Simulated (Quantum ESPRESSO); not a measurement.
# Band extrema and thermoelectric coefficients of AlGaN2 ([0001] superlattice of 4 + 4 bilayers, cell built by hand), part 3 of 7

Aim: where do the bands of AlGaN2 ([0001] superlattice of 4 + 4 bilayers, cell built by hand) have their extrema, how heavy are electrons and holes, and what Seebeck coefficient follows?

Quantum ESPRESSO 7.5; DFT PBEsol, scalar-relativistic, plane waves, GBRV ultrasoft pseudopotentials.

So far, gap on the ground-state mesh (eV): step 2 (a first look on a coarse mesh) 2.55; step 3 (relaxation) 2.42. The relaxed cell has a = 3.148, c = 20.360 Å (conventional setting).

The structure was built from a prototype and need not be the compound's stable phase.

## Step 4: Ground state

The self-consistent density of the unstrained cell, on which its band runs build.

Contents of scf.in:

```
 &control
    calculation='scf',
    prefix='x',
    outdir='./tmp',
    pseudo_dir='./pseudo',
    tprnfor=.true.,
    tstress=.true.,
 /
 &system
    ibrav=0,
    nat=16,
    ntyp=3,
    ecutwfc=45.0,
    ecutrho=270.0,
    occupations='fixed',
    nbnd=66,
 /
 &electrons
    conv_thr=1.0d-12,
    mixing_beta=0.7,
    electron_maxstep=100,
 /
ATOMIC_SPECIES
 Ga     69.7230  Ga.upf
 Al     26.9815  Al.upf
 N      14.0070  N.upf
CELL_PARAMETERS angstrom
     3.147868209    0.000000000    0.000000000
    -1.573934105    2.726133837    0.000000000
     0.000000000    0.000000000   20.359748274
ATOMIC_POSITIONS crystal
 Ga     0.333333333   0.666666667  -0.004802338
 Ga     0.666666667   0.333333333   0.123112572
 Ga     0.333333333   0.666666667   0.251073567
 Ga     0.666666667   0.333333333   0.379196205
 Al     0.333333333   0.666666667   0.503962413
 Al     0.666666667   0.333333333   0.625947669
 Al     0.333333333   0.666666667   0.747864312
 Al     0.666666667   0.333333333   0.869689406
 N      0.333333333   0.666666667   0.091362082
 N      0.666666667   0.333333333   0.219318927
 N      0.333333333   0.666666667   0.347278620
 N      0.666666667   0.333333333   0.475666657
 N      0.333333333   0.666666667   0.597203808
 N      0.666666667   0.333333333   0.719128498
 N      0.333333333   0.666666667   0.841050279
 N      0.666666667   0.333333333   0.962947323
K_POINTS automatic
 9 9 1 0 0 0
```

The run is started by

```console
$ OMP_NUM_THREADS=1 mpirun -n 4 pw.x -nk 4 -in scf.in > scf.out
```

Output:

```text
[banner, memory and clock lines left out]
Program PWSCF v.7.5

     Message from routine setup:
     using ibrav=0 with symmetry is DISCOURAGED, use correct ibrav instead

     G-vector sticks info

     bravais-lattice index     =            0
     lattice parameter (alat)  =       5.9486  a.u.
     unit-cell volume          =    1179.0514 (a.u.)^3
     number of atoms/cell      =           16
     number of atomic types    =            3
     number of electrons       =       128.00
     number of Kohn-Sham states=           66
     kinetic-energy cutoff     =      45.0000  Ry
     charge density cutoff     =     270.0000  Ry
     scf convergence threshold =      1.0E-12
     mixing beta               =       0.7000
     number of iterations used =            8  plain     mixing
     Exchange-correlation= SLA  PW   PSX  PSC
                           (   1   4  10   8   0   0   0)

     celldm(1)=   5.948609  celldm(2)=   0.000000  celldm(3)=   0.000000
     celldm(4)=   0.000000  celldm(5)=   0.000000  celldm(6)=   0.000000

     crystal axes: (cart. coord. in units of alat)
               a(1) = (   1.000000   0.000000   0.000000 )
               a(2) = (  -0.500000   0.866025   0.000000 )
               a(3) = (   0.000000   0.000000   6.467789 )

     reciprocal axes: (cart. coord. in units 2 pi/alat)
               b(1) = (  1.000000  0.577350 -0.000000 )
               b(2) = (  0.000000  1.154701  0.000000 )
               b(3) = (  0.000000 -0.000000  0.154612 )

     PseudoPot. # 1 for Ga read from file:
     ./pseudo/Ga.upf
     Pseudo is Ultrasoft + core correction, Zval = 19.0
     Using radial grid of  871 points,  6 beta functions with:
                l(1) =   0
                l(2) =   0
                l(3) =   1
                l(4) =   1
                l(5) =   2
                l(6) =   2
     Q(r) pseudized with  8 coefficients,  rinner =    1.250   1.250   1.250
                                                       1.250   1.250

     PseudoPot. # 2 for Al read from file:
     ./pseudo/Al.upf
     Pseudo is Ultrasoft + core correction, Zval =  3.0
     Using radial grid of  893 points,  3 beta functions with:
                l(1) =   0
                l(2) =   1
                l(3) =   2
     Q(r) pseudized with  8 coefficients,  rinner =    0.900   0.900   0.900
                                                       0.900   0.900

     PseudoPot. # 3 for N  read from file:
     ./pseudo/N.upf
     Pseudo is Ultrasoft + core correction, Zval =  5.0
     Using radial grid of  729 points,  4 beta functions with:
                l(1) =   0
                l(2) =   0
                l(3) =   1
                l(4) =   1
     Q(r) pseudized with  8 coefficients,  rinner =    0.900   0.900   0.900

     atomic species   valence    mass     pseudopotential
     Ga               19.00    69.72300     Ga( 1.00)
     Al                3.00    26.98150     Al( 1.00)
     N                 5.00    14.00700     N ( 1.00)

      6 Sym. Ops. (no inversion) found

   Cartesian axes

     site n.     atom                  positions (alat units)
         1        Ga     tau(   1) = (  -0.0000000   0.5773503  -0.0310605  )
         2        Ga     tau(   2) = (   0.5000000   0.2886751   0.7962662  )
         3        Ga     tau(   3) = (  -0.0000000   0.5773503   1.6238909  )
         4        Ga     tau(   4) = (   0.5000000   0.2886751   2.4525612  )
         5        Al     tau(   5) = (  -0.0000000   0.5773503   3.2595227  )
         6        Al     tau(   6) = (   0.5000000   0.2886751   4.0484976  )
         7        Al     tau(   7) = (  -0.0000000   0.5773503   4.8370288  )
         8        Al     tau(   8) = (   0.5000000   0.2886751   5.6249678  )
         9        N      tau(   9) = (  -0.0000000   0.5773503   0.5909107  )
        10        N      tau(  10) = (   0.5000000   0.2886751   1.4185086  )
        11        N      tau(  11) = (  -0.0000000   0.5773503   2.2461249  )
        12        N      tau(  12) = (   0.5000000   0.2886751   3.0765117  )
        13        N      tau(  13) = (  -0.0000000   0.5773503   3.8625884  )
        14        N      tau(  14) = (   0.5000000   0.2886751   4.6511716  )
        15        N      tau(  15) = (  -0.0000000   0.5773503   5.4397360  )
        16        N      tau(  16) = (   0.5000000   0.2886751   6.2281404  )

     number of k points=    12
                       cart. coord. in units 2pi/alat
        k(    1) = (   0.0000000   0.0000000   0.0000000), wk =   0.0246914
        k(    2) = (   0.0000000   0.1283001   0.0000000), wk =   0.1481481
        k(    3) = (   0.0000000   0.2566001   0.0000000), wk =   0.1481481
        k(    4) = (   0.0000000   0.3849002   0.0000000), wk =   0.1481481
        k(    5) = (   0.0000000   0.5132002   0.0000000), wk =   0.1481481
        k(    6) = (   0.1111111   0.1924501   0.0000000), wk =   0.1481481
        k(    7) = (   0.1111111   0.3207501   0.0000000), wk =   0.2962963
        k(    8) = (   0.1111111   0.4490502   0.0000000), wk =   0.2962963
        k(    9) = (   0.1111111   0.5773503   0.0000000), wk =   0.1481481
        k(   10) = (   0.2222222   0.3849002   0.0000000), wk =   0.1481481
        k(   11) = (   0.2222222   0.5132002   0.0000000), wk =   0.2962963
        k(   12) = (   0.3333333   0.5773503   0.0000000), wk =   0.0493827

     Dense  grid:    88401 G-vectors     FFT dimensions: (  32,  32, 216)

     Smooth grid:    48003 G-vectors     FFT dimensions: (  25,  25, 180)

     Initial potential from superposition of free atoms

     starting charge     123.9905, renormalised to     128.0000
     Starting wfcs are   96 randomized atomic wfcs

     per-process dynamical memory:   101.1 Mb

     Self-consistent Calculation

     iteration #  1     ecut=    45.00 Ry     beta= 0.70
     Davidson diagonalization with overlap
     ethr =  1.00E-02,  avg # of iterations =  8.1

     total energy              =    -473.87913096 Ry
     estimated scf accuracy    <    1573.46627526 Ry

     iteration #  2     ecut=    45.00 Ry     beta= 0.70
     Davidson diagonalization with overlap
     ethr =  1.00E-02,  avg # of iterations = 58.5

     total energy              =   -2006.16713182 Ry
     estimated scf accuracy    <   32544.31169683 Ry

     iteration #  3     ecut=    45.00 Ry     beta= 0.70
     Davidson diagonalization with overlap
     ethr =  1.00E-02,  avg # of iterations = 31.2

     total energy              =   -1946.55251553 Ry
     estimated scf accuracy    <   10337.87542460 Ry

     iteration #  4     ecut=    45.00 Ry     beta= 0.70
     Davidson diagonalization with overlap
[...]
total energy              =   -1848.37289257 Ry
     estimated scf accuracy    <       2.06580149 Ry

     iteration # 15     ecut=    45.00 Ry     beta= 0.70
     Davidson diagonalization with overlap
     ethr =  1.61E-03,  avg # of iterations =  6.4

     total energy              =   -1848.62169816 Ry
     estimated scf accuracy    <       0.81900846 Ry

     iteration # 16     ecut=    45.00 Ry     beta= 0.70
     Davidson diagonalization with overlap
     ethr =  6.40E-04,  avg # of iterations =  3.1

     total energy              =   -1848.59761375 Ry
     estimated scf accuracy    <       0.44670934 Ry

[...]
total energy              =   -1848.55830500 Ry
[...]
iteration # 29     ecut=    45.00 Ry     beta= 0.70
     Davidson diagonalization with overlap
     ethr =  2.77E-10,  avg # of iterations =  3.7

     total energy              =   -1848.55830509 Ry
     estimated scf accuracy    <       0.00000005 Ry

     iteration # 30     ecut=    45.00 Ry     beta= 0.70
     Davidson diagonalization with overlap
     ethr =  4.00E-11,  avg # of iterations =  3.4

     total energy              =   -1848.55830510 Ry
     estimated scf accuracy    <       0.00000001 Ry

     iteration # 31     ecut=    45.00 Ry     beta= 0.70
     Davidson diagonalization with overlap
     ethr =  8.29E-12,  avg # of iterations =  3.2

     total energy              =   -1848.55830510 Ry
     estimated scf accuracy    <          2.4E-09 Ry

     iteration # 32     ecut=    45.00 Ry     beta= 0.70
     Davidson diagonalization with overlap
     ethr =  1.88E-12,  avg # of iterations =  3.6

     total energy              =   -1848.55830510 Ry
     estimated scf accuracy    <          8.4E-10 Ry

     iteration # 33     ecut=    45.00 Ry     beta= 0.70
     Davidson diagonalization with overlap
     ethr =  6.58E-13,  avg # of iterations =  3.2

     total energy              =   -1848.55830510 Ry
     estimated scf accuracy    <          9.0E-11 Ry

     iteration # 34     ecut=    45.00 Ry     beta= 0.70
     Davidson diagonalization with overlap
     ethr =  1.00E-13,  avg # of iterations =  4.2

     total energy              =   -1848.55830510 Ry
     estimated scf accuracy    <          7.2E-12 Ry

     iteration # 35     ecut=    45.00 Ry     beta= 0.70
     Davidson diagonalization with overlap
     ethr =  1.00E-13,  avg # of iterations =  1.8

     total energy              =   -1848.55830510 Ry
     estimated scf accuracy    <          3.5E-12 Ry

     iteration # 36     ecut=    45.00 Ry     beta= 0.70
     Davidson diagonalization with overlap
     ethr =  1.00E-13,  avg # of iterations =  1.0

     End of self-consistent calculation

          k = 0.0000 0.0000 0.0000 (  6059 PWs)   bands (ev):

   -83.3794 -83.3735 -83.3735 -83.2536 -83.2469 -83.2469 -83.1297 -83.1233
   -83.1233 -83.0178 -83.0145 -83.0145  -6.8071  -6.4928  -6.3404  -6.0609
    -5.9339  -5.6938  -5.1611  -4.5168  -4.2648  -4.2648  -4.1382  -4.1382
    -4.0924  -4.0149  -4.0149  -3.9733  -3.9733  -3.8892  -3.8892  -3.8337
    -3.8337  -3.8058  -3.7097  -3.7097  -3.5941  -3.5941  -3.3692  -2.7896
     2.2312   3.2831   3.4381   5.3521   5.4039   7.5998   7.6155   7.7137
     7.7137   7.9501   7.9501   8.1627   8.1627   8.4066   8.4066   8.4451
     8.4451   8.7382   8.7382   9.0176   9.0247   9.0247   9.3076   9.3076
    11.7265  12.8693

          k = 0.0000 0.1283 0.0000 (  6033 PWs)   bands (ev):

   -83.3792 -83.3737 -83.3735 -83.2534 -83.2471 -83.2469 -83.1295 -83.1235
   -83.1232 -83.0176 -83.0147 -83.0144  -6.6793  -6.3737  -6.2070  -5.9802
    -5.8452  -5.6058  -5.0639  -4.4306  -4.2413  -4.2401  -4.1278  -4.1142
    -4.0713  -3.9988  -3.9909  -3.9744  -3.9720  -3.8778  -3.8647  -3.8584
    -3.8342  -3.7761  -3.7102  -3.6749  -3.6174  -3.5939  -3.2692  -2.6970
     2.4094   3.4099   3.5701   5.3162   5.3649   6.9985   7.1494   7.2187
     7.4019   7.5283   7.5645   7.7875   7.8920   7.9571   8.0217   8.0398
     8.2351   8.3159   8.5450   8.5631   8.6994   8.8666   8.9338   9.1733
    12.4583  13.3605

          k = 0.0000 0.2566 0.0000 (  6023 PWs)   bands (ev):

[...]
13.4493  13.9477

          k = 0.0000 0.3849 0.0000 (  6021 PWs)   bands (ev):

[...]
13.6970  13.8510

          k = 0.0000 0.5132 0.0000 (  6011 PWs)   bands (ev):

[...]
13.4164  13.5829

          k = 0.1111 0.1925 0.0000 (  6065 PWs)   bands (ev):

[...]
13.2898  13.9409

          k = 0.1111 0.3208 0.0000 (  6025 PWs)   bands (ev):

[...]
14.0693  14.3427

          k = 0.1111 0.4491 0.0000 (  6001 PWs)   bands (ev):

[...]
13.9719  14.1290

          k = 0.1111 0.5774 0.0000 (  5984 PWs)   bands (ev):

[...]
13.7535  13.9293

          k = 0.2222 0.3849 0.0000 (  5996 PWs)   bands (ev):

[...]
14.7699  14.8104

          k = 0.2222 0.5132 0.0000 (  5978 PWs)   bands (ev):

[...]
14.1740  14.5960

          k = 0.3333 0.5774 0.0000 (  5922 PWs)   bands (ev):

   -83.3791 -83.3741 -83.3740 -83.2534 -83.2475 -83.2474 -83.1294 -83.1239
   -83.1238 -83.0175 -83.0150 -83.0149  -5.8170  -5.6935  -5.5716  -5.2778
    -4.8458  -4.1845  -4.0792  -4.0379  -3.9964  -3.9865  -3.9490  -3.9430
    -3.9068  -3.8627  -3.8539  -3.8258  -3.8175  -3.7714  -3.7490  -3.7136
    -3.6746  -3.6478  -3.6313  -3.3281  -2.1602  -2.0314  -1.9615  -1.9080
     3.0444   3.1597   3.5101   3.5454   3.7722   4.0247   4.0773   4.1063
     4.1807   4.6419   4.6652   4.8801   4.9032   5.8540   5.8571   6.2418
     6.2591   6.3764   7.0672   7.1038   7.1241   7.1254   7.8563   7.8759
    13.8681  14.7118

     highest occupied, lowest unoccupied level (ev):     9.3076   11.7265

!    total energy              =   -1848.55830510 Ry
     estimated scf accuracy    <          2.8E-13 Ry

     The total energy is the sum of the following terms:
     one-electron contribution =   -3935.33500788 Ry
     hartree contribution      =    2035.24505503 Ry
     xc contribution           =    -253.07026989 Ry
     ewald contribution        =     304.60191763 Ry

     convergence has been achieved in  36 iterations

     Forces acting on atoms (cartesian axes, Ry/au):

     atom    1 type  1   force =     0.00000000    0.00000000   -0.00000565
     atom    2 type  1   force =     0.00000000   -0.00000000    0.00001313
     atom    3 type  1   force =     0.00000000    0.00000000    0.00001108
     atom    4 type  1   force =     0.00000000   -0.00000000    0.00000166
     atom    5 type  2   force =     0.00000000    0.00000000   -0.00001305
     atom    6 type  2   force =     0.00000000    0.00000000   -0.00000146
     atom    7 type  2   force =     0.00000000    0.00000000   -0.00000453
     atom    8 type  2   force =     0.00000000   -0.00000000   -0.00000650
     atom    9 type  3   force =     0.00000000    0.00000000   -0.00000133
     atom   10 type  3   force =     0.00000000   -0.00000000    0.00001720
     atom   11 type  3   force =     0.00000000    0.00000000    0.00001302
     atom   12 type  3   force =     0.00000000   -0.00000000   -0.00001247
     atom   13 type  3   force =     0.00000000    0.00000000   -0.00000401
     atom   14 type  3   force =     0.00000000    0.00000000    0.00000220
     atom   15 type  3   force =     0.00000000    0.00000000   -0.00000770
     atom   16 type  3   force =     0.00000000   -0.00000000   -0.00000160

     Total force =     0.000036     Total SCF correction =     0.000002

     Computing stress (Cartesian axis) and pressure

          total   stress  (Ry/bohr**3)                   (kbar)     P=       -0.04
  -0.00000017  -0.00000000   0.00000000           -0.02       -0.00        0.00
  -0.00000000  -0.00000017   0.00000000           -0.00       -0.02        0.00
   0.00000000   0.00000000  -0.00000045            0.00        0.00       -0.07

     XML data file, charge density, pseudopotentials, collected wavefunctions
```

It took 3.6 min on 4 MPI ranks of Arm Neoverse V1, shared host; peak memory 0.22 GiB; 14 min of CPU time.

This step gave:

```
free energy : -25150.9170 eV
pressure    : -0.003667 GPa
```

At this level the gap is 2.42 eV on the k-mesh of the self-consistent run, which can miss the band edges.

(Continued in part 4 of 7.)

[Launcher and loader lines and one remark on files are left out of these logs.]

[Logs are printed without paths, hosts, clocks, repeated set-up lines and the standing remarks that a program may print on its own settings, such as how far it seeks lower states.]

[Hosts, paths, dates, database ids (printed as entryN), source tags and the programs' standing remarks are cut or masked in the printed files.]
